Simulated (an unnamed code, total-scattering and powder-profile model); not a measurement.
# A powder scan of Ca2MnS4

Simulated profile: kinematic lines, pseudo-Voigt shape with a Gaussian part from the instrument and a Lorentzian part 0.9λ/(D cos θ) + 4ε tan θ from the sample; no absorption or asymmetry.

Set-up: neutrons of λ = 1.5402 Å; 10° to 60° in steps of 0.05°; instrument width H² = U tan²θ + V tan θ + W with U = 0.0495, V = -0.139, W = 0.193 deg²; strongest peak 3000 counts, Poisson noise, background 2 % of it at low angle. The phase is pure Ca2MnS4. A made-up structure: cell and coordinates come from a PBEsol relaxation of a made-up starting structure. Peaks picked from the smoothed scan:

```tsv
2θ (°)	height	FWHM (°)
12.613	3.7	0.428
20.746	35.2	0.444
25.372	11.3	0.427
28.041	6.5	0.432
30.869	65.4	0.433
38.197	100.0	0.446
40.101	29.6	0.422
42.185	1.5	0.381
45.587	15.4	0.410
48.058	13.8	0.406
49.777	14.8	0.412
56.776	16.7	0.403
58.033	15.5	0.390
```

Picked widths are read at half the prominence, so those of peaks with close neighbours or at the end of the range are artefacts.

Q: What cell do the peaks give, and how far can it be trusted?

On tetragonal axes (1/d² = (h² + k²)/a² + l²/c²) the peaks free of neighbours at other d are 12.613° = 002, 20.746° = 101, 25.372° = 004, 30.869° = 112, 40.101° = 200, 45.587° = 211, 48.058° = 204, 49.777° = 107, 58.033° = 220. Least squares on the picked positions gives a = 4.4910 Å, c = 14.0264 Å, r.m.s. 0.0067° in 2θ. The other picked peaks are weak, overlap or lie at the end of the range, and are left out of the fit.

The simulation used a = 4.4909 Å, c = 14.0265 Å in I4/mmm, with crystallites of 200 nm and microstrain 0.0002; 20 lines above 0.2 % of the strongest lie in the range and 13 maxima were picked. The fitted edges miss the true ones by up to 0.0002 Å.

All indices obey h+k+l=2n, so the lattice is body-centred (I). The space group sets no further condition on zones or rows. Absences alone leave I4, I-4, I4/m, I422, I4mm, I-4m2, I-42m and I4/mmm; intensities must choose among them.

Run time: 72 s on 4 threads of Arm Neoverse V1, shared host (unnamed code, cell relaxation, PBEsol, spin-polarised, Ca2MnS4, 7 atoms, k-mesh 8×8×8, cutoff 420 eV).

[Logs are printed without paths, hosts, clocks, repeated set-up lines and the standing remarks that a program may print on its own settings, such as how far it seeks lower states.]

[A formula made up here can match a known compound.]
